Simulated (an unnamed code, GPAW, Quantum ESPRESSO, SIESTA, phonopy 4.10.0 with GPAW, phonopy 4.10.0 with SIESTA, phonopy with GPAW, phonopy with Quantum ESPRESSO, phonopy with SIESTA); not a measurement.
# Y2C (P-3m1): zone-centre modes from displaced atoms, part 3 of 3

Is this structure of Y2C (P-3m1) stable at the zone centre, and do the programs agree?

unnamed code; DFT LDA, scalar-relativistic, plane waves, PAW (first level; the others are named where they enter).

So far, highest optical zone-centre mode (no LO-TO term) (cm⁻¹): step 6 (reference phonons by linear response, LDA) 427; step 9 (from forces to phonons, Quantum ESPRESSO LDA) 428.

### 13. From forces to phonons, SIESTA LDA TZP

Level of this step: DFT LDA, numerical atomic orbitals (TZP), PseudoDojo norm-conserving pseudopotentials converted to PSML (phonopy 4.10.0 with SIESTA).

The input, phonons.py:

```python
import numpy as np
import phonopy

ph = phonopy.load('phonopy_disp.yaml', produce_fc=False, is_nac=False)
f = np.load('forces.npy')
ph.forces = f - f.mean(axis=1, keepdims=True)
ph.produce_force_constants()
ph.symmetrize_force_constants()
ph.run_qpoints([[0, 0, 0]])
print('THz', np.round(ph.qpoints.frequencies[0], 3))
ph.set_irreps([0, 0, 0], degeneracy_tolerance=0.05)
ph.show_irreps()
```

Started as:

```sh
> python phonons.py
```

The program printed:

```text
THz [-0.     0.     0.     4.177  4.177  6.474  9.867 13.098 13.098]

-------------------------------
  Irreducible representations
-------------------------------
q-point: [0. 0. 0.]
Point group: -3m
Point group at q-point: -3m

Original rotation matrices:

     1         2         3         4         5         6
 --------  --------  --------  --------  --------  --------
  1  0  0  -1  0  0   0 -1  0   0  1  0  -1  1  0   1 -1  0
  0  1  0   0 -1  0   1 -1  0  -1  1  0  -1  0  0   1  0  0
  0  0  1   0  0 -1   0  0  1   0  0 -1   0  0  1   0  0 -1

     7         8         9        10        11        12
 --------  --------  --------  --------  --------  --------
  0  1  0   0 -1  0   1 -1  0  -1  1  0  -1  0  0   1  0  0
  1  0  0  -1  0  0   0 -1  0   0  1  0  -1  1  0   1 -1  0
  0  0 -1   0  0  1   0  0 -1   0  0  1   0  0 -1   0  0  1

Transformation matrix:

 1.000  0.000  0.000
 0.000  1.000  0.000
 0.000  0.000  1.000

Rotation matrices after transformation matrix:

     E         i        C3        S6        C3        S6
 --------  --------  --------  --------  --------  --------
  1  0  0  -1  0  0   0 -1  0   0  1  0  -1  1  0   1 -1  0
  0  1  0   0 -1  0   1 -1  0  -1  1  0  -1  0  0   1  0  0
  0  0  1   0  0 -1   0  0  1   0  0 -1   0  0  1   0  0 -1

    C2'       sgd       C2'       sgd       C2'       sgd
 --------  --------  --------  --------  --------  --------
  0  1  0   0 -1  0   1 -1  0  -1  1  0  -1  0  0   1  0  0
  1  0  0  -1  0  0   0 -1  0   0  1  0  -1  1  0   1 -1  0
  0  0 -1   0  0  1   0  0 -1   0  0  1   0  0 -1   0  0  1

Character table:

  1 (  -0.000): Not found. Try adjusting tolerance value in IRREPS.
    ( 3,   0.0) ( 3, 180.0) ( 0,   0.0) ( 0,   0.0) ( 0,   0.0) ( 0,   0.0)
    ( 1, 180.0) ( 1,   0.0) ( 1, 180.0) ( 1,   0.0) ( 1, 180.0) ( 1,   0.0)

  4 (   4.177): Eg
    ( 2,   0.0) ( 2,   0.0) ( 1, 180.0) ( 1, 180.0) ( 1, 180.0) ( 1, 180.0)
    ( 0,   0.0) ( 0,   0.0) ( 0,   0.0) ( 0,   0.0) ( 0,   0.0) ( 0,   0.0)

  6 (   6.474): A1g
    ( 1,   0.0) ( 1,   0.0) ( 1,   0.0) ( 1,   0.0) ( 1,   0.0) ( 1,   0.0)
    ( 1,   0.0) ( 1,   0.0) ( 1,   0.0) ( 1,   0.0) ( 1,   0.0) ( 1,   0.0)

  7 (   9.867): A2u
    ( 1,   0.0) ( 1, 180.0) ( 1,   0.0) ( 1, 180.0) ( 1,   0.0) ( 1, 180.0)
    ( 1, 180.0) ( 1,   0.0) ( 1, 180.0) ( 1,   0.0) ( 1, 180.0) ( 1,   0.0)

  8 (  13.098): Eu
    ( 2,   0.0) ( 2, 180.0) ( 1, 180.0) ( 1,   0.0) ( 1, 180.0) ( 1,   0.0)
    ( 0,   0.0) ( 0,   0.0) ( 0,   0.0) ( 0,   0.0) ( 0,   0.0) ( 0,   0.0)
```

Numbers from this step:

```
highest optical zone-centre mode (no LO-TO term) : 436.9 cm⁻¹
lowest optical zone-centre mode                  : 139.3 cm⁻¹
```

No LO-TO term; unit eigenvectors of the mass-weighted matrix. Modes at Γ, with each element's share of the kinetic energy:

| mode | frequency (cm⁻¹) | C % | Y % |
| --- | --- | --- | --- |
| 1 | 0.0 | 6 | 94 |
| 2 | 0.0 | 6 | 94 |
| 3 | 0.0 | 6 | 94 |
| 4 | 139.3 | 0 | 100 |
| 5 | 139.3 | 0 | 100 |
| 6 | 215.9 | 0 | 100 |
| 7 | 329.1 | 94 | 6 |
| 8 | 436.9 | 94 | 6 |
| 9 | 436.9 | 94 | 6 |

The highest optical mode goes from 427 cm⁻¹ in the first level to 437 cm⁻¹ in the same cell.

### 14. Side by side: unnamed-code LDA and SIESTA LDA TZP

Modes are paired by rank here, not by symmetry.

Worked out from the results:

- root-mean-square difference: 8.93 cm⁻¹
- largest difference: 16.3 cm⁻¹

Mode numbers are those of the first run; the acoustic modes at Γ are left out. Frequencies side by side, by row:

| q (reciprocal lattice) | mode | unnamed-code LDA (cm⁻¹) | SIESTA LDA TZP (cm⁻¹) |
| --- | --- | --- | --- |
| 0 0 0 | 4 | 138.4 | 139.3 |
| 0 0 0 | 5 | 138.4 | 139.3 |
| 0 0 0 | 6 | 212.6 | 215.9 |
| 0 0 0 | 7 | 312.8 | 329.1 |
| 0 0 0 | 8 | 426.9 | 436.9 |
| 0 0 0 | 9 | 426.9 | 436.9 |

The largest difference on the solved modes is 16.3 cm⁻¹, 3.8 % of the first level's highest frequency, between 313 and 329 cm⁻¹ as paired by rank.

### 15. Relaxing the atoms, GPAW LDA szp(dzp)

The cell is kept, and the atoms are brought to rest at this level, so that the force constants belong to its own geometry. Atomic orbitals (szp(dzp)) on a grid make a smaller and less complete basis than plane waves.

This step: DFT LDA, scalar-relativistic, numerical atomic orbitals (szp(dzp)), GPAW PAW setups (GPAW 26.7.0).

The input, relax.py:

```python
import os
import numpy as np
from ase.io import read, write
from gpaw import GPAW, FermiDirac
from ase.constraints import FixSymmetry
from ase.optimize import BFGS

def calculator(label):
    return GPAW(mode='lcao', basis='szp(dzp)', h=0.2, xc='LDA', kpts={'size': (12, 12, 1), 'gamma': True},
                occupations=FermiDirac(0.1), convergence={'density': 1e-7}, maxiter=200, txt=label + '.txt')

atoms = read('POSCAR')
atoms.set_constraint(FixSymmetry(atoms, symprec=1e-3))
atoms.calc = calculator('relax')
opt = BFGS(atoms, trajectory='relax.traj')
if not opt.run(fmax=0.002, steps=80):
    raise RuntimeError('relaxation not converged')
print('cell', atoms.cell.cellpar().round(4), 'volume per atom', round(atoms.get_volume() / len(atoms), 4))
```

The input, POSCAR:

```
C  Y 
 1.0000000000000000
     3.4633781696671160    0.0000000000000000   -0.0000000000000000
    -1.7316890848335580    2.9993734778441747    0.0000000000000000
    -0.0000000000000000    0.0000000000000000   28.6000000000000014
 C   Y  
   1   2
Direct
 -0.0000000000000000 -0.0000000000000000  0.3496503497000000
  0.3333333333333334  0.6666666666666667  0.3963553725597050
  0.6666666666666667  0.3333333333333334  0.3029453268402950
```

Started as:

```sh
> mpirun -n 2 gpaw python relax.py
```

The program printed:

```text
[clock times left out]
Step          Energy          fmax
BFGS:    0      -19.656931        0.151071
BFGS:    1      -19.657512        0.118562
BFGS:    2      -19.658455        0.000957
cell [  3.4634   3.4634  28.6     90.      90.     120.    ] volume per atom 99.0319
cell [  3.4634   3.4634  28.6     90.      90.     120.    ] volume per atom 99.0319
```

Hardware: 2 MPI ranks of Arm Neoverse V1, shared host.

Step by step:

| step | energy less that of the first step (eV) | largest force (eV/Å) |
| --- | --- | --- |
| 1 | 0.0000 | 0.1511 |
| 2 | -0.0006 | 0.1186 |
| 3 | -0.0015 | 0.0010 |

The atoms that moved most (Å):

| atom | dx | dy | dz | length |
| --- | --- | --- | --- | --- |
| Y2 | 0.000 | 0.000 | 0.010 | 0.010 |
| Y3 | 0.000 | 0.000 | -0.010 | 0.010 |

The relaxed structure:

```xyz
3
Lattice="3.4634 0.0000 0.0000 -1.7317 2.9994 0.0000 0.0000 0.0000 28.6000" Properties=species:S:1:pos:R:3
C     0.0000    0.0000   10.0000
Y     0.0000    1.9996   11.3458
Y     1.7317    0.9998    8.6542
```

The free energy falls by 0.5 meV an atom, and the optimiser's largest gradient ends at 9.6e-4 eV/Å.

### 16. Displaced cells, GPAW LDA szp(dzp)

In this tall cell the chosen directions point almost along c, so the in-plane shifts are only some thousandths of an Å and the in-plane and shear modes carry more noise.

The input, forces.py:

```python
import os
import numpy as np
from ase.io import read, write
from gpaw import GPAW, FermiDirac
from glob import glob
from ase.parallel import parprint, world

def calculator(label):
    return GPAW(mode='lcao', basis='szp(dzp)', h=0.2, xc='LDA', kpts={'size': (12, 12, 1), 'gamma': True},
                occupations=FermiDirac(0.1), convergence={'density': 1e-7}, maxiter=200, txt=label + '.txt')

forces = []
for name in sorted(glob('POSCAR-*')):
    atoms = read(name, format='vasp')
    atoms.calc = calculator(name.replace('POSCAR', 'disp'))
    forces.append(atoms.get_forces())
    parprint(name, 'energy', round(atoms.get_potential_energy(), 6), 'eV  largest force', round(float(abs(forces[-1]).max()), 5), 'eV/A', flush=True)
if world.rank == 0:
    np.save('forces.npy', np.array(forces))
```

The input, POSCAR:

```
C  Y 
 1.0000000000000000
     3.4633781976252305    0.0000000000000000    0.0000000000000000
    -1.7316890988126152    2.9993735020566117    0.0000000000000000
     0.0000000000000000    0.0000000000000000   28.5999999999999979
 C   Y  
   1   2
Direct
  0.0000000000000000  0.0000000000000000  0.3496503000000001
  0.3333333333333333  0.6666666666666666  0.3967059500000000
  0.6666666666666665  0.3333333333333333  0.3025946500000001
```

The input, displace.py:

```python
import phonopy
from phonopy.interface.calculator import read_crystal_structure, write_supercells_with_displacements

cell, info = read_crystal_structure('POSCAR', interface_mode='vasp')
ph = phonopy.Phonopy(cell, supercell_matrix=[1, 1, 1], primitive_matrix='P')
ph.generate_displacements(distance=0.01)
write_supercells_with_displacements('vasp', ph.supercell, ph.supercells_with_displacements)
ph.save('phonopy_disp.yaml')
print(len(ph.supercells_with_displacements), 'displaced supercells of', len(ph.supercell), 'atoms')
```

Started as:

```sh
> python displace.py
> mpirun -n 2 gpaw python forces.py
```

The program printed:

```text
POSCAR-001 energy -19.609897 eV  largest force 0.02963 eV/A
POSCAR-002 energy -19.61002 eV  largest force 0.07814 eV/A
POSCAR-003 energy -19.60927 eV  largest force 0.09085 eV/A
```

Hardware: 2 MPI ranks.

The largest force components lie between 0.030 and 0.091 eV/Å.

### 17. From forces to phonons, GPAW LDA szp(dzp)

phonons.py is that of step 13.

Started as:

```sh
> python phonons.py
```

The program printed:

```text
THz [-0.    -0.     0.     4.023  4.023  6.465  9.104 11.888 11.888]

-------------------------------
  Irreducible representations
-------------------------------
q-point: [0. 0. 0.]
Point group: -3m
Point group at q-point: -3m

Original rotation matrices:

     1         2         3         4         5         6
 --------  --------  --------  --------  --------  --------
  1  0  0  -1  0  0   0 -1  0   0  1  0  -1  1  0   1 -1  0
  0  1  0   0 -1  0   1 -1  0  -1  1  0  -1  0  0   1  0  0
  0  0  1   0  0 -1   0  0  1   0  0 -1   0  0  1   0  0 -1

     7         8         9        10        11        12
 --------  --------  --------  --------  --------  --------
[...]
Transformation matrix:

 1.000  0.000  0.000
 0.000  1.000  0.000
 0.000  0.000  1.000

Rotation matrices after transformation matrix:

     E         i        C3        S6        C3        S6
 --------  --------  --------  --------  --------  --------
[...]
C2'       sgd       C2'       sgd       C2'       sgd
 --------  --------  --------  --------  --------  --------
[...]
1  0  0  -1  0  0   0 -1  0   0  1  0  -1  1  0   1 -1  0
  0  0 -1   0  0  1   0  0 -1   0  0  1   0  0 -1   0  0  1

Character table:

  1 (  -0.000): Not found. Try adjusting tolerance value in IRREPS.
    ( 3,   0.0) ( 3, 180.0) ( 0,   0.0) ( 0,   0.0) ( 0,   0.0) ( 0,   0.0)
    ( 1, 180.0) ( 1,   0.0) ( 1, 180.0) ( 1,   0.0) ( 1, 180.0) ( 1,   0.0)

  4 (   4.023): Eg
    ( 2,   0.0) ( 2,   0.0) ( 1, 180.0) ( 1, 180.0) ( 1, 180.0) ( 1, 180.0)
[...]
6 (   6.465): A1g
[...]
7 (   9.104): A2u
[...]
8 (  11.888): Eu
    ( 2,   0.0) ( 2, 180.0) ( 1, 180.0) ( 1,   0.0) ( 1, 180.0) ( 1,   0.0)
    ( 0,   0.0) ( 0,   0.0) ( 0,   0.0) ( 0,   0.0) ( 0,   0.0) ( 0,   0.0)
```

Numbers from this step:

```
highest optical zone-centre mode (no LO-TO term) : 396.5 cm⁻¹
lowest optical zone-centre mode                  : 134.2 cm⁻¹
```

No LO-TO term; unit eigenvectors of the mass-weighted matrix. The modes at Γ (shares of kinetic energy by element, %):

| mode | frequency (cm⁻¹) | C % | Y % |
| --- | --- | --- | --- |
| 1 | 0.0 | 6 | 94 |
| 2 | 0.0 | 6 | 94 |
| 3 | 0.0 | 6 | 94 |
| 4 | 134.2 | 0 | 100 |
| 5 | 134.2 | 0 | 100 |
| 6 | 215.6 | 0 | 100 |
| 7 | 303.7 | 94 | 6 |
| 8 | 396.5 | 94 | 6 |
| 9 | 396.5 | 94 | 6 |

The highest optical mode goes from 427 cm⁻¹ in the first level to 397 cm⁻¹ in the same cell.

### 18. The two compared: unnamed-code LDA and GPAW LDA szp(dzp)

Modes are paired by rank here, not by symmetry.

Worked out from the results:

* root-mean-square difference: 18.14 cm⁻¹
* largest difference: 30.38 cm⁻¹

Mode numbers are those of the first run; the acoustic modes at Γ are left out. Frequencies side by side, by row:

| q (reciprocal lattice) | mode | unnamed-code LDA (cm⁻¹) | GPAW LDA szp(dzp) (cm⁻¹) |
| --- | --- | --- | --- |
| 0 0 0 | 4 | 138.4 | 134.2 |
| 0 0 0 | 5 | 138.4 | 134.2 |
| 0 0 0 | 6 | 212.6 | 215.6 |
| 0 0 0 | 7 | 312.8 | 303.7 |
| 0 0 0 | 8 | 426.9 | 396.5 |
| 0 0 0 | 9 | 426.9 | 396.5 |

The largest difference on the solved modes is 30.4 cm⁻¹, 7.1 % of the first level's highest frequency, between 427 and 397 cm⁻¹ as paired by rank.

### 19. The ladder

Results are set side by side.

Optical modes at the zone centre, no LO-TO term. Levels:

| level | volume (Å³/atom) | highest (cm⁻¹) | median (cm⁻¹) | lowest optical (cm⁻¹) | imaginary modes | CPU time (s) |
| --- | --- | --- | --- | --- | --- | --- |
| unnamed-code LDA | 99.03 | 426.9 | 262.7 | 138.4 | 0 | 166.3 |
| Quantum ESPRESSO LDA JTH PAW 50 | 99.03 | 427.9 | 263.1 | 138.7 | 0 | – |
| SIESTA LDA TZP | 99.03 | 436.9 | 272.5 | 139.3 | 0 | – |
| GPAW LDA szp(dzp) | 99.03 | 396.5 | 259.7 | 134.2 | 0 | – |

The highest mode spans 396.5 to 436.9 cm⁻¹ over the rows.

### 20. What came out

```json
{
 "space group after relaxation": "P-3m1",
 "area per atom": "3.46 Å²",
 "highest and lowest optical mode, unnamed-code LDA": "427 and 138 cm⁻¹",
 "highest and lowest optical mode, Quantum ESPRESSO LDA JTH PAW 50": "428 and 139 cm⁻¹",
 "highest and lowest optical mode, SIESTA LDA TZP": "437 and 139 cm⁻¹",
 "highest and lowest optical mode, GPAW LDA szp(dzp)": "396 and 134 cm⁻¹",
 "highest optical zone-centre mode (no LO-TO term) (first level)": "426.9 cm⁻¹"
}
```

What this shows: With unnamed-code LDA the optical modes of Y2C at the zone centre run from 138 to 427 cm⁻¹, so it is stable at Γ. In the first level's cell, Quantum ESPRESSO LDA JTH PAW 50 misses unnamed-code LDA by 0.17 %, and GPAW LDA szp(dzp), the farthest, misses it by 4.2 % of its highest frequency (root mean square). Of the further levels Quantum ESPRESSO LDA JTH PAW 50 and SIESTA LDA TZP stand closest, 1.9 % apart by the same measure. Where modes are paired by rank, a crossing of modes can hide larger changes than these shares show. No row of the table has an imaginary mode at the zone centre; other wavevectors were not solved. These are harmonic frequencies at zero temperature: anharmonic shifts and linewidths and thermal expansion are left out. The sheet is repeated along c with vacuum between and no cut of the Coulomb interaction. In a metal the frequencies hang on the k mesh and the smearing, most of all near Kohn anomalies. The sheet was typed on a prototype. The electrons are smeared by 0.1 eV in the forces, which acts like an electron temperature; in a metal or semimetal, modes can move by several per cent with it and with the k mesh.

[Host names and launcher messages were left out of these logs when they were recorded.]

[Logs are printed without paths, hosts, clocks, repeated set-up lines and the standing remarks that a program may print on its own settings, such as how far it seeks lower states.]

[Hosts, paths, dates, database ids (printed as entryN), source tags and the programs' standing remarks are cut or masked in the printed files.]

[This study's Quantum ESPRESSO runs used version 7.5.]
